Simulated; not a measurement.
# Gap series from Cu(111) / 4.75 Å vacuum / Cu(111), part 2 of 2

Aim: how fast does the conductance fall with the vacuum gap, starting from Cu(111) / 4.75 Å vacuum / Cu(111)?

unnamed code; plane-wave DFT, PBEsol, PAW files; density and current solved under bias between two reservoirs (Landauer), atoms on ideal sites.

So far, I/V at the lowest positive bias, per cell (G₀): step 2 (the sweep at 4.75 Å) 0.0388.

## (3) Gap of 6.5 Å, plane to plane

The electrodes are moved to 6.5 Å; the physical settings stay.

The cell differs from the one that the last finished run ended in (c 64.666 → 66.416 Å).

Contents of input.yaml:

```yaml
crystal:
  lattice:
    - [2.5561627297, 0.0, 0.0]
    - [-1.2780813649, 2.2137018601, 0.0]
    - [0.0, 0.0, 66.4161588404]
  atoms:
    - { symbol: Cu, position: [0.0, 0.0, 0.105396038] }
    - { symbol: Cu, position: [0.3333333333, 0.6666666667, 0.1368205914] }
    - { symbol: Cu, position: [0.6666666667, 0.3333333333, 0.1682451448] }
    - { symbol: Cu, position: [0.0, 0.0, 0.1996696981] }
    - { symbol: Cu, position: [0.3333333333, 0.6666666667, 0.2310942515] }
    - { symbol: Cu, position: [0.6666666667, 0.3333333333, 0.2625188049] }
    - { symbol: Cu, position: [0.0, 0.0, 0.2939433583] }
    - { symbol: Cu, position: [0.3333333333, 0.6666666667, 0.3253679117] }
    - { symbol: Cu, position: [0.6666666667, 0.3333333333, 0.3567924651] }
    - { symbol: Cu, position: [0.0, 0.0, 0.3882170185] }
    - { symbol: Cu, position: [0.3333333333, 0.6666666667, 0.4196415718] }
    - { symbol: Cu, position: [0.6666666667, 0.3333333333, 0.4510661252] }
    - { symbol: Cu, position: [0.3333333333, 0.6666666667, 0.5489338748] }
    - { symbol: Cu, position: [0.6666666667, 0.3333333333, 0.5803584282] }
    - { symbol: Cu, position: [0.0, 0.0, 0.6117829815] }
    - { symbol: Cu, position: [0.3333333333, 0.6666666667, 0.6432075349] }
    - { symbol: Cu, position: [0.6666666667, 0.3333333333, 0.6746320883] }
    - { symbol: Cu, position: [0.0, 0.0, 0.7060566417] }
    - { symbol: Cu, position: [0.3333333333, 0.6666666667, 0.7374811951] }
    - { symbol: Cu, position: [0.6666666667, 0.3333333333, 0.7689057485] }
    - { symbol: Cu, position: [0.0, 0.0, 0.8003303019] }
    - { symbol: Cu, position: [0.3333333333, 0.6666666667, 0.8317548552] }
    - { symbol: Cu, position: [0.6666666667, 0.3333333333, 0.8631794086] }
    - { symbol: Cu, position: [0.0, 0.0, 0.894603962] }
kpoints:
  mp_grid: { grid: [9, 9, 1] }
hamiltonian:
  xc: pbesol
scf:
  occupations: { method: fermi_dirac, width: 0.1 }
  max_iter: 80
output:
  current_voltage:
    leads: [[5, 6], [17, 18]]
    bias: [0.6]
    kmesh: [20, 20]
    de: 0.036
    electrode_ends: [11, 12]
  write_potential: true
  write_density: true
  volumetric_format: npy
```

Launch:

```sh
$ dft run input.yaml --threads 4 --pin off --max-ram 15360MiB --backend cpu --events-out ev --progress --plain --runs-dir out
```

Numbers of over 12 decimals in the logs are rounded to 6 here.

Output:

```text
[...]
Crystal: 24 atoms, lattice volume = 375.821 Å³
Basis set: ecut = 420 eV, 7487 PW (Γ)
Bands: 274, of which v1, the nominal top of the filled ones, is band 228 counted from 1 (227 counted from 0)
Symmetry: 12 space group operations
[...]
k-points: 12 of 81
[...]
k-point 2: bands = [... 224 lower, 9.7965, 9.7965, 9.8039, 9.8039, 9.8829, 9.8857, 10.2708, 10.2746, ... 42 higher]
  k-point 11: bands = [... 224 lower, 14.6636, 14.6636, 14.6637, 14.6637, 14.7752, 14.7752, 14.7867, 14.7868, ... 42 higher]
--- Current–voltage curve ---
[...]
electrodes : end at 29.96 and 36.46 Å
  density    : 280 bands, filled at a thermal energy of 1.000e-1 eV; current at 300 K
[...]
At 0 V the conductance is 7.8746e-8 S, 1.3916e12 S/m².
[key lines of the parts left out:]
SCF converged after 11 iterations
Free energy (F): -158128.209108 eV
Fermi energy:    11.374255 eV
```

Run time: 2.8 min. Hardware: 4 threads of Intel Xeon Platinum 8375C at 2.90GHz (Ice Lake), shared host; peak memory 3.4 GiB; 11 min of CPU time.

This step gave:

| Property | Result |
| --- | --- |
| free energy | -158128.2091 eV |
| energy at zero smearing | -158128.1102 eV |
| Fermi energy | 11.37 eV |
| conductance at 0 V | 1.39e12 S/m² |
| conductance at 0 V per cell | 0.001016 G₀ |
| current at 0.6 V | 4.20e-8 A |
| voltage drop at 0.6 V | 0.5950 V |
| I/V at the lowest positive bias, per cell | 9.04e-4 G₀ |

Cell area 5.659 Å². The current through one cell, I by bias:

```
bias (V)  current through one cell, I (nA)
   0.000                                 0
   0.600                              42.0
```

I/V at 0.6 V is 9.04e-4 G0 per cell, against 0.03875 at 4.75 Å.

## (4) Gap of 3.25 Å, plane to plane

The gap changes to 3.25 Å.

The cell differs from the one that the last finished run ended in (c 66.416 → 63.166 Å).

Contents of input.yaml:

```yaml
crystal:
  lattice:
    - [2.5561627297, 0.0, 0.0]
    - [-1.2780813649, 2.2137018601, 0.0]
    - [0.0, 0.0, 63.1661588404]
  atoms:
    - { symbol: Cu, position: [0.0, 0.0, 0.1108188329] }
    - { symbol: Cu, position: [0.3333333333, 0.6666666667, 0.1438602298] }
    - { symbol: Cu, position: [0.6666666667, 0.3333333333, 0.1769016268] }
    - { symbol: Cu, position: [0.0, 0.0, 0.2099430238] }
    - { symbol: Cu, position: [0.3333333333, 0.6666666667, 0.2429844207] }
    - { symbol: Cu, position: [0.6666666667, 0.3333333333, 0.2760258177] }
    - { symbol: Cu, position: [0.0, 0.0, 0.3090672147] }
    - { symbol: Cu, position: [0.3333333333, 0.6666666667, 0.3421086116] }
    - { symbol: Cu, position: [0.6666666667, 0.3333333333, 0.3751500086] }
    - { symbol: Cu, position: [0.0, 0.0, 0.4081914056] }
    - { symbol: Cu, position: [0.3333333333, 0.6666666667, 0.4412328025] }
    - { symbol: Cu, position: [0.6666666667, 0.3333333333, 0.4742741995] }
    - { symbol: Cu, position: [0.3333333333, 0.6666666667, 0.5257258005] }
    - { symbol: Cu, position: [0.6666666667, 0.3333333333, 0.5587671975] }
    - { symbol: Cu, position: [0.0, 0.0, 0.5918085944] }
    - { symbol: Cu, position: [0.3333333333, 0.6666666667, 0.6248499914] }
    - { symbol: Cu, position: [0.6666666667, 0.3333333333, 0.6578913884] }
    - { symbol: Cu, position: [0.0, 0.0, 0.6909327853] }
    - { symbol: Cu, position: [0.3333333333, 0.6666666667, 0.7239741823] }
    - { symbol: Cu, position: [0.6666666667, 0.3333333333, 0.7570155793] }
    - { symbol: Cu, position: [0.0, 0.0, 0.7900569762] }
    - { symbol: Cu, position: [0.3333333333, 0.6666666667, 0.8230983732] }
    - { symbol: Cu, position: [0.6666666667, 0.3333333333, 0.8561397702] }
    - { symbol: Cu, position: [0.0, 0.0, 0.8891811671] }
kpoints:
  mp_grid: { grid: [9, 9, 1] }
hamiltonian:
  xc: pbesol
scf:
  occupations: { method: fermi_dirac, width: 0.1 }
  max_iter: 80
output:
  current_voltage:
    leads: [[5, 6], [17, 18]]
    bias: [0.6]
    kmesh: [20, 20]
    de: 0.036
    electrode_ends: [11, 12]
  write_potential: true
  write_density: true
  volumetric_format: npy
```

Output:

```text
[...]
Crystal: 24 atoms, lattice volume = 357.431 Å³
Basis set: ecut = 420 eV, 7129 PW (Γ)
Bands: 274, of which v1, the nominal top of the filled ones, is band 228 counted from 1 (227 counted from 0)
Symmetry: 12 space group operations
[...]
k-points: 12 of 81
[...]
k-point 2: bands = [... 224 lower, 10.6155, 10.6159, 10.6329, 10.6442, 10.6600, 10.7766, 11.0354, 11.1752, ... 42 higher]
  k-point 11: bands = [... 224 lower, 15.4821, 15.4859, 15.4884, 15.4884, 15.5951, 15.5951, 15.6007, 15.6046, ... 42 higher]
--- Current–voltage curve ---
[...]
electrodes : end at 29.96 and 33.21 Å
  density    : 279 bands, filled at a thermal energy of 1.000e-1 eV; current at 300 K
[...]
At 0 V the conductance is 3.0881e-5 S, 5.4574e14 S/m².
[key lines of the parts left out:]
SCF converged after 11 iterations
Free energy (F): -158128.574560 eV
Fermi energy:    12.182656 eV
```

It took 2.8 min on 4 threads; peak memory 3.3 GiB.

Numbers from this step:

```yaml
free_energy: -158128.5746 eV
energy_at_zero_smearing: -158128.4734 eV
fermi_energy: 12.18 eV
conductance_at_0_v: 5.46e14 S/m²
conductance_at_0_v_per_cell: 0.3986 G₀
current_at_0p6_v: 1.82e-5 A
voltage_drop_at_0p6_v: 0.3630 V
i_v_at_the_lowest_positive_bias_per_cell: 0.3925 G₀
```

Cell area 5.659 Å². Current through one cell, I against bias:

```
bias (V)  current through one cell, I (μA)
   0.000                                 0
   0.600                              18.2
```

I/V at 0.6 V is 0.3925 G0 per cell, against 9.04e-4 at 6.5 Å.

By hand for the two widest gaps: β = ln(0.0388/9.0e-4) / (6.5 − 4.75) Å = 2.15 Å⁻¹, and ħ²β²/8m = 0.9525 eV Å² × β² = 4.39 eV.

## (5) All levels side by side

Times are for 4 threads of Intel Xeon Platinum 8375C at 2.90GHz (Ice Lake), shared host. Results by setting:

```
no.  gap (A, plane to plane)  I/V at the lowest positive bias, per cell (G₀)  current at 0.6 V (A)     time  memory (GiB)
  1                     3.25                                          0.3925               1.82e-5  2.8 min           3.3
  2                     4.75                                         0.03875               1.80e-6  2.8 min           3.8
  3                      6.5                                         9.04e-4               4.20e-8  2.8 min           3.4
```

The runs together. Table of transmission per spin at 0 V, zone mean by energy, zero at the Fermi level:

```
energy (eV)   3.25    4.75      6.5
     -0.288  0.393  0.0431   9.2e-4
     -0.252  0.396  0.0441   9.4e-4
     -0.216  0.397  0.0443   9.4e-4
     -0.180  0.393  0.0417   9.1e-4
     -0.144  0.391  0.0430   9.5e-4
     -0.108  0.394  0.0444   9.9e-4
     -0.072  0.397  0.0456  0.00102
     -0.036  0.400  0.0466  0.00103
      0.000  0.400  0.0460  0.00100
      0.036  0.395  0.0432  0.00100
      0.072  0.399  0.0447  0.00106
      0.108  0.404  0.0463  0.00112
      0.144  0.408  0.0479  0.00119
      0.180  0.412  0.0497  0.00126
      0.216  0.417  0.0516  0.00134
      0.252  0.421  0.0536  0.00143
      0.288  0.425  0.0557  0.00152
```

## (6) Summary of results

| Quantity | Value |
| --- | --- |
| I/V at 0.6 V, gap 3.25 Å | 0.3925 G0 per cell |
| I/V at 0.6 V, gap 4.75 Å | 0.03875 G0 per cell |
| I/V at 0.6 V, gap 6.5 Å | 9.04e-4 G0 per cell |
| decay constant β over all gaps | 1.88 Å⁻¹ |
| decay constant β between the two widest gaps | 2.15 Å⁻¹ |
| apparent barrier ħ²β²/8m from the widest gaps | 4.39 eV |

Between the two widest gaps the current (at 0.6 V) falls by a factor of 8.6 per ångström (β = 2.1 Å⁻¹), an apparent barrier of 4.4 eV. The gaps are counted from plane to plane of nuclei. Over all gaps β is 1.9 Å⁻¹, lower, since the current saturates towards contact (0.39 G0 per cell at 3.25 Å). An apparent barrier under the work function is expected while the two surface potentials overlap. At 0.6 V the share of the bias that falls between the cuts in the two leads rises from 60 % at 3.25 Å to 99.2 % at 6.5 Å. On every other k-point the current at 6.5 Å differs by up to 25 % (at 0.6 V), so the mesh isn't converged.

[Logs are printed without paths, hosts, clocks, repeated set-up lines and the standing remarks that a program may print on its own settings, such as how far it seeks lower states.]

[Hosts, paths, dates, database ids (printed as entryN), source tags and the programs' standing remarks are cut or masked in the printed files.]
